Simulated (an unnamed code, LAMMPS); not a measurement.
# As in place of Si at several sites of amorphous 86SiO2-14B2O3 (mol %) (92 atoms), part 2 of 3

Aim: make As in place of Si at several sites of amorphous 86SiO2-14B2O3 (mol %) (92 atoms), relax each, and compare their energies.

unnamed code; Kohn-Sham DFT, PBE, PAW (set soft_2), plane waves.

The cell: 24 Si, 8 B and 60 O. The quench rate of 100 K/ps is orders of magnitude faster than experiment. The network of bonds at the start is that of the classical potential that made the cell. Sampling is at Γ alone, for a cell whose shortest periodic width is 11 Å.

So far. Step 2 (Single point at the start): The r.m.s. force at the start is 0.64 eV/Å. Step 3 (Relaxation): The relaxation converged after 13 steps, 3.85 eV below its start, with a largest force component of 0.041 eV/Å.

### Step 4. Single point at the relaxed geometry

One more single point at the end of the walk gives the fuller output and checks the residual forces.

The input, input.yaml:

```yaml
crystal:
  lattice:
    - [11.0277, 0.0, 0.0]
    - [0.0, 11.0277, 0.0]
    - [0.0, 0.0, 11.0277]
  atoms:
    - { symbol: Si, position: [0.86152, 0.66533, 0.07471] }
    - { symbol: Si, position: [0.08717, 0.61439, 0.24269] }
    - { symbol: Si, position: [0.69504, 0.50117, 0.20929] }
    - { symbol: Si, position: [0.31912, 0.46216, 0.4979] }
    - { symbol: Si, position: [0.07228, 0.3008, 0.49544] }
    - { symbol: Si, position: [0.9987, 0.15921, 0.25191] }
    [... 80 atom lines left out ...]
    - { symbol: O, position: [0.18843, 0.274, 0.82858] }
    - { symbol: O, position: [0.45963, 0.13592, 0.47288] }
    - { symbol: O, position: [0.11633, 0.17831, 0.56817] }
    - { symbol: O, position: [0.73046, 0.59879, 0.10197] }
    - { symbol: O, position: [0.32492, 0.54111, 0.62345] }
    - { symbol: O, position: [0.89665, 0.05828, 0.29852] }
kpoints:
  mp_grid: { grid: [1, 1, 1] }
hamiltonian:
  xc: pbe
scf:
  occupations: { method: fermi_dirac, width: 0.025 }
output:
  forces: true
  stress: true
  populations: true
  dos:
    method: { smearing: { sigma: 0.08 } }
    de: 0.1
    projected: { site_lists: { B: [B], O: [O], Si: [Si] } }
  eigenvalues: true
  write_density: true
  write_potential: true
  volumetric_format: npy
```

Launch:

```
dft run input.yaml --threads 4 --pin off --max-ram 8192MiB --backend cpu --events-out ev --progress --plain --runs-dir out
```

Numbers of over 12 decimals in the logs are rounded to 6 here.

The log of the run:

```text
[...]
Crystal: 92 atoms, lattice volume = 1341.080 Å³
Basis set: ecut = 420 eV, 26145 PW (Γ), exchange–correlation on 150×150×150 points (8 copies of the dense FFT grid, shifted against one another)
Bands: 332, of which v1, the nominal top of the filled ones, is band 240 counted from 1 (239 counted from 0)
Symmetry: 1 space group operations
[...]
k-points: 1
[...]
SCF iter   1: F=—  HF=-50646.160950 eV  |F-HF|=—  |Δ(HF+E_count)|=         —  Δρ=2.25e-3  dr2=8.13e-2  ethr=1.77e-3  ⟨swp⟩=7.0  Hψ=1661  notcnv=0  defer=60
[...]
SCF iter   8: F=-50646.159586 eV  HF=-50646.159586 eV  |F-HF|=9.08e-9  |Δ(HF+E_count)|=   2.73e-8  Δρ=1.68e-6  dr2=2.69e-8  ethr=2.08e-11  ⟨swp⟩=19.0  Hψ=3034  notcnv=0
SCF 1 converged in 8 iterations: F = -50646.159586 eV  dr2 = 2.69e-8
[...]
WARN: The input density's exchange-correlation potential varies sharply where the density is thin. Do not read a vacuum level from v_tot or v_xc, or from such a field of the output density. On a cell that repeats whose density bears no net charge and no dipole along the vacuum's axis use v_es (v_loc + v_h of the components); [...]
SCF converged after 8 iterations
Free energy (F): -50646.159586 eV
[...]
Internal energy: -50646.159586 eV  (E = F + TS)
E sigma→0 (E₀):  -50646.159586 eV
Fermi energy:    3.560963 eV
[...]
--- Forces (eV/Å), atoms counted from 1 ---
  atom   1  Si     0.00222039    -0.00082669     0.02053705
  atom   2  Si    -0.01677721    -0.01504758    -0.00525875
  atom   3  Si    -0.00069909     0.00122719     0.00891941
  atom   4  Si     0.01052954    -0.00711789     0.00637997
  atom   5  Si     0.00262085    -0.00078793    -0.00674259
  atom   6  Si    -0.02818613    -0.00171376     0.00774731
  atom   7  Si    -0.02804458    -0.01543182    -0.01791787
  atom   8  Si     0.00538145    -0.01159942     0.01573610
  atom   9  Si     0.02196657    -0.00407549     0.00827828
  atom  10  Si    -0.00760750     0.01308438     0.00553176
  atom  11  Si    -0.02341267     0.00932387    -0.00763697
  atom  12  Si     0.01125799    -0.00298903     0.00174923
  atom  13  Si    -0.01531047     0.03548579    -0.02704970
  atom  14  Si     0.00573154     0.00587820    -0.01402037
[...]
atom  91  O     -0.00083817     0.00156268     0.00482975
  atom  92  O      0.00541820     0.00577127    -0.00226858
  max |Σ_I F_I| component: 3.45e-5 eV/Å
--- Stress (GPa, compression-positive) ---
       -0.279520       0.557576       2.356108
        0.557584       1.925079      -0.759350
        2.356115      -0.759360      -0.650194
  P = ⅓ Tr σ = 0.3318 GPa (3.318 kbar)
--- Band table (eV) ---
[...]
--- Löwdin populations: 92 sites ---
  site symbol       q [e]
     0     Si      2.2328
     1     Si      2.2134
     2     Si      2.2072
[...]
91      O      6.7683
  spilling = 0.013024 (of n_electrons = 480.000000)
```

Wall time 49 s (4 threads of AMD EPYC (Zen 3), shared host); peak memory 1.6 GiB.

The program notes that the exchange-correlation potential is rough where the density is thin.

Read from the output:

```yaml
free_energy: -50646.1596 eV
free_energy_per_atom: -550.5017 eV/atom
scf_cycles: 8
pressure: 0.3318 GPa
r_m_s_force_component: 0.01101 eV/Å
longest_force: 0.05272 eV/Å
fermi_energy: 3.561 eV
spacing_of_highest_filled_and_lowest_empty_level: 5.357 eV
spilling_of_the_projection: 0.01302
```

Löwdin charges by element (they lack the spilled electrons, 0.068 e an atom on average):

```csv
element,coordination,atoms,mean charge (e),spread,least,most
B,all,8,0.680,0.0089,0.670,0.694
O,all,60,-0.702,0.110,-0.801,-0.380
Si,all,24,1.79,0.014,1.76,1.82
```

Charge against the make-up of the first shell:

```csv
B neighbours of O,atoms,mean charge (e)
0,38,-0.781
1,20,-0.583
2,2,-0.382
```

States in the cell by windows of 1 eV, zero at the Fermi level; the larger projections on atomic orbitals stand beside the total:

```csv
from (eV),to (eV),total,O p,Si p,B p
-10,-9,20.2,14.3,1.8,1.1
-9,-8,37.1,27.6,5.9,1.9
-8,-7,28.8,22.2,5.0,0.8
-7,-6,24.1,18.3,1.7,2.5
-6,-5,48.8,41.8,2.9,1.0
-5,-4,76.7,70.9,2.3,0.6
-4,-3,75.9,72.9,1.0,0.3
-3,-2,14.5,14.1,0.1,0.0
-2,2,0.0,0.0,0.0,0.0
2,3,2.0,0.1,0.1,0.0
3,4,0.5,0.1,0.1,0.2
4,5,26.2,3.4,4.5,8.8
```

The curve was stored every 0.100 eV, coarse against its broadening of 0.08 eV, so these counts are rough.

Between -23 and -10 eV lie 154 more states.

The levels nearest the highest filled one (over half full), pooled over k-points and spins:

```csv
level less the highest filled one (eV),occupation
-0.257,2
-0.217,2
-0.187,2
-0.117,2
-0.0914,2
0,2
5.36,0
6.70,0
6.74,0
6.86,0
6.97,0
7.09,0
```

Electrostatic potential energy in the bc plane at fractional x = 0.726, with atoms of Si and B and O within 0.2 Å of it. With pseudopotentials it is smooth inside the atoms' cores, unlike the true potential.

Ten even steps from '0' (-45 eV) to '9' (9 eV), each cell a mean:
```
7630032138999999999999998655678
9830046579999999999999996115899
9864589999999999999999985116999
9843699999999999999999876468999
9865799999999999999656741258999
9998999999999999886102530158999
9999999999999987655214765545799
8889999999998556324678988500378
6547999999996225435789999721344
3224999999998668777899999987400
6668999999999999988889999998633
8999999999999999988667899999888
9999999999999999985101589999999
9999999999999999973000479999999
9999999999999999654202677999999
9999999999999996114777877999999
9999999999999986336899999999999
9999999999999753368999999999999
9999999999855510037899999999999
9999999999411430147899999999999
9999999999523676641279999887789
7789999998888998830059998731268
1148999888899999974589998400034
1035675358999999999999998510045
```
Columns run along b (11.0 Å; values clipped at the 3rd and 97th percentile), rows up along c (11.0 Å). Atoms in or near the plane, at fractional coordinates: Si at (0.88, 0.04), Si at (0.65, 0.43), B at (0.12, 0.95), O at (0.03, 0.03), O at (0.65, 0.75), O at (0.87, 0.67), O at (0.60, 0.10).

Valence density in the bc plane at fractional x = 0.726, with atoms of Si and B and O within 0.2 Å of it. It is the smooth field of the valence electrons, not physical close to the nuclei.

Ten steps, logarithmic in the rise over the least value, from '0' (0.0 e/Å³) to '9' (6.4 e/Å³), each cell a mean:
```
6665568985210000001100124665434
3455556764200000000000247987422
2466643332000000000011247997421
3578642100000000012333345665211
2567631000000000124676543443211
1344321000000111246998643344311
1222210000012343346897544677632
3443210000135776434554334799853
5776410000147887533322113699865
7887520000135775433221112356555
5676310000012333223332111123344
3332100000000111123443210001223
1100000000000001123333321100111
0000000000000012344313443210000
0000000000000124676534565421000
0000000000000136997533566421000
0000000000011236886422344310000
0000000001233334654211111110000
0000000013677642343211000111000
0000000024899753455532101122110
2211000124788644579863112233222
6653111223454323589974222333335
9974334543222111368753122332357
9985457875210000133321113443357
```
Columns run along b (11.0 Å), rows up along c (11.0 Å). Atoms in or near the plane, at fractional coordinates: Si at (0.88, 0.04), Si at (0.65, 0.43), B at (0.12, 0.95), O at (0.03, 0.03), O at (0.65, 0.75), O at (0.87, 0.67), O at (0.60, 0.10).

The highest filled and lowest empty levels differ by 5.36 eV (at Γ alone); a semilocal functional tends to put such gaps too low. In a disordered cell it changes from sample to sample, and tail or defect levels can set it. Mean Löwdin charges: B +0.68, O -0.70, Si +1.79 e (they miss 1.3 % of the electrons, so they add up to more than the cell's charge). The charge on O changes by +0.199 e for each B neighbour that takes the place of another kind, on average.

### Step 5. As on a site of Si, site Si13

The site has 4 bonded neighbours (O4) at 1.63 Å on average, by cutoffs that count no bonds between two metal atoms or like ions. The change is made in the relaxed cell and the atoms are relaxed again, with spin allowed.

The input, input.yaml:

```yaml
crystal:
  lattice:
    - [11.0277, 0.0, 0.0]
    - [0.0, 11.0277, 0.0]
    - [0.0, 0.0, 11.0277]
  atoms:
    [... atom lines 1 to 9 left out ...]
    - { symbol: Si, position: [0.83879, 0.30904, 0.07004] }
    - { symbol: Si, position: [0.97924, 0.71403, 0.45875] }
    - { symbol: Si, position: [0.55278, 0.82253, 0.27636] }
    - { symbol: As, position: [0.22233, 0.39462, 0.90601], spin: 0.6 }
    - { symbol: Si, position: [0.39848, 0.54342, 0.75322] }
    - { symbol: Si, position: [0.14714, 0.0342, 0.55228] }
    - { symbol: Si, position: [0.05188, 0.83012, 0.70817] }
    [... atom lines 17 to 92 left out ...]
magnetization:
  spin_polarized: true
kpoints:
  mp_grid: { grid: [1, 1, 1] }
hamiltonian:
  xc: pbe
scf:
  occupations: { method: fermi_dirac, width: 0.025 }
  lower_state_search: "off"
output:
  forces: true
  eigenvalues: true
relax:
  f_tol: 0.05
  max_steps: 90
```

The log of the run:

```text
[...]
Crystal: 92 atoms, lattice volume = 1341.080 Å³
Basis set: ecut = 420 eV, 26145 PW (Γ), exchange–correlation on 150×150×150 points (8 copies of the dense FFT grid, shifted against one another)
Bands: 339, of which v1, the nominal top of the filled ones, is band 246 counted from 1 (245 counted from 0)
Symmetry: 1 space group operations
[...]
k-points: 1
[...]
Starting moments: Σ|m| = 3 μB on 5 of 92 sites
[...]
SCF iter   1: F=—  HF=-54905.902294 eV  |F-HF|=—  |Δ(HF+E_count)|=         —  Δρ=6.07e-2 (↑5.66e-2 ↓6.07e-2)  dr2=1.65e2  dr2_m=1.16e0  M=1.000 μB ∫|m|=1.138 μB  β_m=0.30  ethr=3.10e-3  ⟨swp⟩=6.0  Hψ=3001  notcnv=0  defer=148
[...]
spin=Collinear: Resta preconditioning applied to the charge; magnetization (m = ρ↑ − ρ↓) channel mixes plain (no charge-response kernel on spin).
SCF iter   2: F=—  HF=-54866.049717 eV  |F-HF|=—  |Δ(HF+E_count)|=    3.99e1  Δρ=2.94e-2 (↑2.64e-2 ↓2.94e-2)  dr2=3.72e1  dr2_m=6.25e-1  M=0.999 μB ∫|m|=1.105 μB  β_m=0.30  ethr=3.10e-3  ⟨swp⟩=3.0  Hψ=1277  notcnv=0  defer=178
SCF iter   3: F=—  HF=-54857.683826 eV  |F-HF|=—  |Δ(HF+E_count)|=    8.37e0  Δρ=1.56e-2 (↑1.52e-2 ↓1.56e-2)  dr2=5.42e0  dr2_m=3.93e-1  M=0.974 μB ∫|m|=1.066 μB  β_m=0.30  ethr=3.10e-3  ⟨swp⟩=4.0  Hψ=1001  notcnv=0  defer=178
[...]
SCF iter   7: F=—  HF=-54857.350699 eV  |F-HF|=—  |Δ(HF+E_count)|=   1.64e-2  Δρ=1.64e-3 (↑1.64e-3 ↓1.59e-3)  dr2=4.26e-3  dr2_m=3.13e-2  M=0.949 μB ∫|m|=1.015 μB  β_m=0.30  ethr=3.10e-6  ⟨swp⟩=2.0  Hψ=1114  notcnv=0  defer=174
[...]
spin-set hold released at iteration 7 (site moments contracting): the magnetisation degrees of freedom join the quasi-Newton model from the next iteration; the mixer history was flushed
SCF iter   8: F=—  HF=-54857.356780 eV  |F-HF|=—  |Δ(HF+E_count)|=   6.08e-3  Δρ=1.22e-3 (↑1.22e-3 ↓1.18e-3)  dr2=2.50e-3  dr2_m=1.74e-2  M=0.944 μB ∫|m|=1.008 μB  β_m=0.65  ethr=8.67e-7  ⟨swp⟩=2.0  Hψ=842  notcnv=0  defer=174
[...]
SCF iter  12: F=-54857.365152 eV  HF=-54857.365149 eV  |F-HF|=2.55e-6  |Δ(HF+E_count)|=   5.78e-6  Δρ=5.91e-6 (↑4.44e-6 ↓5.91e-6)  dr2=2.33e-6  dr2_m=1.48e-7  M=0.929 μB ∫|m|=0.993 μB  ethr=5.15e-9  ⟨swp⟩=4.5  Hψ=2435  notcnv=0
SCF 1 converged in 12 iterations: F = -54857.365152 eV  dr2 = 2.33e-6
[...]
relax step   1: F+E_penalty+E_count = -54857.36515165 eV  Δ(F+E_penalty+E_count) = +0.000e0 eV  max|allowed force component| = 4.481e0 eV/Å  Δτ_max = 0.0000 Å  (12 SCF iters, dr2 threshold 6.25e-5 eV, accepted)
[... from here on, the SCF cycles and remarks between the steps are left out ...]
relax step   2: F+E_penalty+E_count = -54858.59064501 eV  Δ(F+E_penalty+E_count) = -1.225e0 eV  max|allowed force component| = 3.462e0 eV/Å  Δτ_max = 0.1117 Å  (6 SCF iters, dr2 threshold 1.00e-4 eV, accepted)
relax step   3: F+E_penalty+E_count = -54859.60908541 eV  Δ(F+E_penalty+E_count) = -1.018e0 eV  max|allowed force component| = 7.499e-1 eV/Å  Δτ_max = 0.1965 Å  (7 SCF iters, dr2 threshold 1.00e-4 eV, accepted)
relax step   4: F+E_penalty+E_count = -54859.71306340 eV  Δ(F+E_penalty+E_count) = -1.040e-1 eV  max|allowed force component| = 8.423e-1 eV/Å  Δτ_max = 0.2000 Å  (8 SCF iters, dr2 threshold 3.51e-5 eV, accepted)
relax step   5: F+E_penalty+E_count = -54859.81256205 eV  Δ(F+E_penalty+E_count) = -9.950e-2 eV  max|allowed force component| = 4.470e-1 eV/Å  Δτ_max = 0.0699 Å  (6 SCF iters, dr2 threshold 4.43e-5 eV, accepted)
relax step   6: F+E_penalty+E_count = -54859.83593868 eV  Δ(F+E_penalty+E_count) = -2.338e-2 eV  max|allowed force component| = 8.454e-1 eV/Å  Δτ_max = 0.1856 Å  (8 SCF iters, dr2 threshold 5.63e-5 eV, accepted)
relax step   7: F+E_penalty+E_count = -54859.87538778 eV  Δ(F+E_penalty+E_count) = -3.945e-2 eV  max|allowed force component| = 1.109e-1 eV/Å  Δτ_max = 0.0719 Å  (6 SCF iters, dr2 threshold 1.00e-4 eV, accepted)
relax step   8: F+E_penalty+E_count = -54859.91841375 eV  Δ(F+E_penalty+E_count) = -4.303e-2 eV  max|allowed force component| = 4.439e-1 eV/Å  Δτ_max = 0.2000 Å  (11 SCF iters, accepted)
relax step   9: F+E_penalty+E_count = -54859.96746336 eV  Δ(F+E_penalty+E_count) = -4.905e-2 eV  max|allowed force component| = 3.347e-1 eV/Å  Δτ_max = 0.1042 Å  (7 SCF iters, dr2 threshold 1.23e-5 eV, accepted)
relax step  10: F+E_penalty+E_count = -54860.05099390 eV  Δ(F+E_penalty+E_count) = -8.353e-2 eV  max|allowed force component| = 3.577e-1 eV/Å  Δτ_max = 0.1929 Å  (7 SCF iters, dr2 threshold 6.37e-5 eV, accepted)
relax step  11: F+E_penalty+E_count = -54860.13374304 eV  Δ(F+E_penalty+E_count) = -8.275e-2 eV  max|allowed force component| = 3.126e-1 eV/Å  Δτ_max = 0.2000 Å  (7 SCF iters, dr2 threshold 7.27e-5 eV, accepted)
relax step  12: F+E_penalty+E_count = -54860.18868625 eV  Δ(F+E_penalty+E_count) = -5.494e-2 eV  max|allowed force component| = 3.053e-1 eV/Å  Δτ_max = 0.2000 Å  (7 SCF iters, dr2 threshold 7.46e-5 eV, accepted)
relax step  13: F+E_penalty+E_count = -54860.25606827 eV  Δ(F+E_penalty+E_count) = -6.738e-2 eV  max|allowed force component| = 2.230e-1 eV/Å  Δτ_max = 0.2000 Å  (7 SCF iters, dr2 threshold 7.12e-5 eV, accepted)
relax step  14: F+E_penalty+E_count = -54860.31148966 eV  Δ(F+E_penalty+E_count) = -5.542e-2 eV  max|allowed force component| = 2.198e-1 eV/Å  Δτ_max = 0.2000 Å  (7 SCF iters, dr2 threshold 2.66e-5 eV, accepted)
relax step  15: F+E_penalty+E_count = -54860.26070465 eV  Δ(F+E_penalty+E_count) = +5.079e-2 eV  max|allowed force component| = 5.462e-1 eV/Å  Δτ_max = 0.1951 Å  (7 SCF iters, dr2 threshold 2.58e-5 eV, rejected (line search))
relax step  16: F+E_penalty+E_count = -54860.34117321 eV  Δ(F+E_penalty+E_count) = -2.968e-2 eV  max|allowed force component| = 1.249e-1 eV/Å  Δτ_max = 0.0976 Å  (10 SCF iters, accepted)
relax step  17: F+E_penalty+E_count = -54860.36421255 eV  Δ(F+E_penalty+E_count) = -2.304e-2 eV  max|allowed force component| = 1.145e-1 eV/Å  Δτ_max = 0.1000 Å  (7 SCF iters, dr2 threshold 5.04e-6 eV, accepted)
relax step  18: F+E_penalty+E_count = -54860.39016694 eV  Δ(F+E_penalty+E_count) = -2.595e-2 eV  max|allowed force component| = 2.713e-1 eV/Å  Δτ_max = 0.1451 Å  (8 SCF iters, dr2 threshold 4.23e-6 eV, accepted)
relax step  19: F+E_penalty+E_count = -54860.42723604 eV  Δ(F+E_penalty+E_count) = -3.707e-2 eV  max|allowed force component| = 2.352e-1 eV/Å  Δτ_max = 0.2000 Å  (7 SCF iters, dr2 threshold 6.18e-5 eV, accepted)
relax step  20: F+E_penalty+E_count = -54860.41382517 eV  Δ(F+E_penalty+E_count) = +1.341e-2 eV  max|allowed force component| = 4.612e-1 eV/Å  Δτ_max = 0.2000 Å  (7 SCF iters, dr2 threshold 4.16e-5 eV, rejected (line search))
relax step  21: F+E_penalty+E_count = -54860.44645896 eV  Δ(F+E_penalty+E_count) = -1.922e-2 eV  max|allowed force component| = 1.743e-1 eV/Å  Δτ_max = 0.0980 Å  (10 SCF iters, accepted)
relax step  22: F+E_penalty+E_count = -54860.45964317 eV  Δ(F+E_penalty+E_count) = -1.318e-2 eV  max|allowed force component| = 7.262e-2 eV/Å  Δτ_max = 0.1000 Å  (7 SCF iters, dr2 threshold 1.67e-5 eV, accepted)
relax step  23: F+E_penalty+E_count = -54860.46318642 eV  Δ(F+E_penalty+E_count) = -3.543e-3 eV  max|allowed force component| = 8.053e-2 eV/Å  Δτ_max = 0.0272 Å  (8 SCF iters, accepted)
relax step  24: F+E_penalty+E_count = -54860.45877480 eV  Δ(F+E_penalty+E_count) = +4.412e-3 eV  max|allowed force component| = 1.158e-1 eV/Å  Δτ_max = 0.1033 Å  (9 SCF iters, rejected (line search))
relax step  25: F+E_penalty+E_count = -54860.46441093 eV  Δ(F+E_penalty+E_count) = -1.225e-3 eV  max|allowed force component| = 3.779e-2 eV/Å  Δτ_max = 0.0248 Å  (9 SCF iters, accepted)
SCF converged after 9 iterations
Magnetization: 1.0000 μB (246.0000 up, 245.0000 down)
Absolute magnetization: 1.0832 μB (∫|ρ↑−ρ↓|, with the PAW one-centre terms)
[...]
Per-site moments (μB) at R_I (Å): [(0.000113672, 0.664835), (-8.001617939020622e-6, 0.667180), (9.531279968194634e-6, 0.667291), (-2.5431078270374642e-6, 0.670957), (-3.2983565877176074e-6, 0.674086), [...]
Free energy (F): -54860.464411 eV
[...]
Internal energy: -54860.464411 eV  (E = F + TS)
E sigma→0 (E₀):  -54860.464411 eV
Entropy (-TS):   -0.000000 eV (-0.000 meV/atom)
Fermi energy:    2.819155 eV
[...]
Σ components = -54860.464411   (vs F -54860.464411, Δ=0.00e0)
--- Forces (eV/Å), atoms counted from 1 ---
  atom   1  Si     0.00343089     0.00214936     0.00275653
  atom   2  Si    -0.00377591    -0.00623457    -0.00119392
  atom   3  Si     0.01051207    -0.00110542     0.00058374
  atom   4  Si     0.00383429    -0.00125195    -0.00313599
[...]
atom  92  O      0.00105996    -0.00275006     0.00400158
  max |Σ_I F_I| component: 9.69e-5 eV/Å
--- Band table (eV) ---
[...]
--- Relaxed structure (25 steps of the walk, 22 accepted, 0 SCFs on fresh bases) ---
  F+E_penalty+E_count = -54860.46441093 eV   max|allowed force component| = 3.779e-2 eV/Å
  atoms:
    - { symbol: Si, position: [0.847913, 0.669075, 0.076471] }
    - { symbol: Si, position: [0.077944, 0.629547, 0.225738] }
    - { symbol: Si, position: [0.683585, 0.493113, 0.197702] }
    - { symbol: Si, position: [0.319386, 0.456256, 0.501883] }
[...]
- { symbol: O, position: [0.901106, 0.074227, 0.287878] }
```

Elapsed: 22 min, on 4 threads; peak memory 2.7 GiB; 80 min of CPU time.

The relaxation converged after 25 steps, 3.10 eV below its start, with a largest force component of 0.038 eV/Å.

A closer look about the As atom, after relaxation: 14 atoms, nearest first, numbered in the order of the input, with positions taken from that point.

| atom | x | y | z | distance (Å) | bonds | moment (μB) |
| --- | --- | --- | --- | --- | --- | --- |
| As13 | 0.00 | 0.00 | 0.00 | 0.00 | 4 | 0.09 |
| O70 | 0.29 | -0.06 | 1.74 | 1.76 | 2 | 0.02 |
| O68 | 1.59 | 0.38 | -0.73 | 1.79 | 2 | 0.05 |
| O87 | 0.19 | -1.81 | -0.17 | 1.83 | 2 | 0.15 |
| O67 | -0.96 | 1.73 | 0.23 | 1.99 | 2 | 0.23 |
| B29 | 0.24 | 1.08 | 2.54 | 2.77 | 3 | 0.00 |
| B25 | 1.06 | -2.41 | -1.05 | 2.84 | 3 | 0.00 |
| Si23 | -2.58 | 1.63 | -0.01 | 3.05 | 4 | 0.00 |
| Si14 | 2.10 | 1.75 | -1.51 | 3.12 | 4 | 0.00 |
| O64 | 1.37 | -1.95 | -2.31 | 3.32 | 2 | 0.00 |
| O66 | 1.60 | 2.91 | -0.51 | 3.36 | 2 | 0.00 |
| O60 | -3.25 | 0.45 | 0.88 | 3.39 | 2 | 0.00 |
| O42 | -2.77 | 1.33 | -1.60 | 3.47 | 2 | 0.00 |
| O61 | 1.36 | 1.85 | 2.66 | 3.51 | 2 | 0.00 |

The column of bonds counts only the pairs O-Si within 2.08 Å, O-B within 1.77 Å, O-As within 2.26 Å; other neighbours, such as metal atoms beside each other in a compound, aren't counted, and periodic images can show an atom twice.

The largest move is 1.19 Å, by O63.

[end of part 2 of 3]

[Logs are printed without paths, hosts, clocks, repeated set-up lines and the standing remarks that a program may print on its own settings, such as how far it seeks lower states.]

[Hosts, paths, dates, database ids (printed as entryN), source tags and the programs' standing remarks are cut or masked in the printed files.]
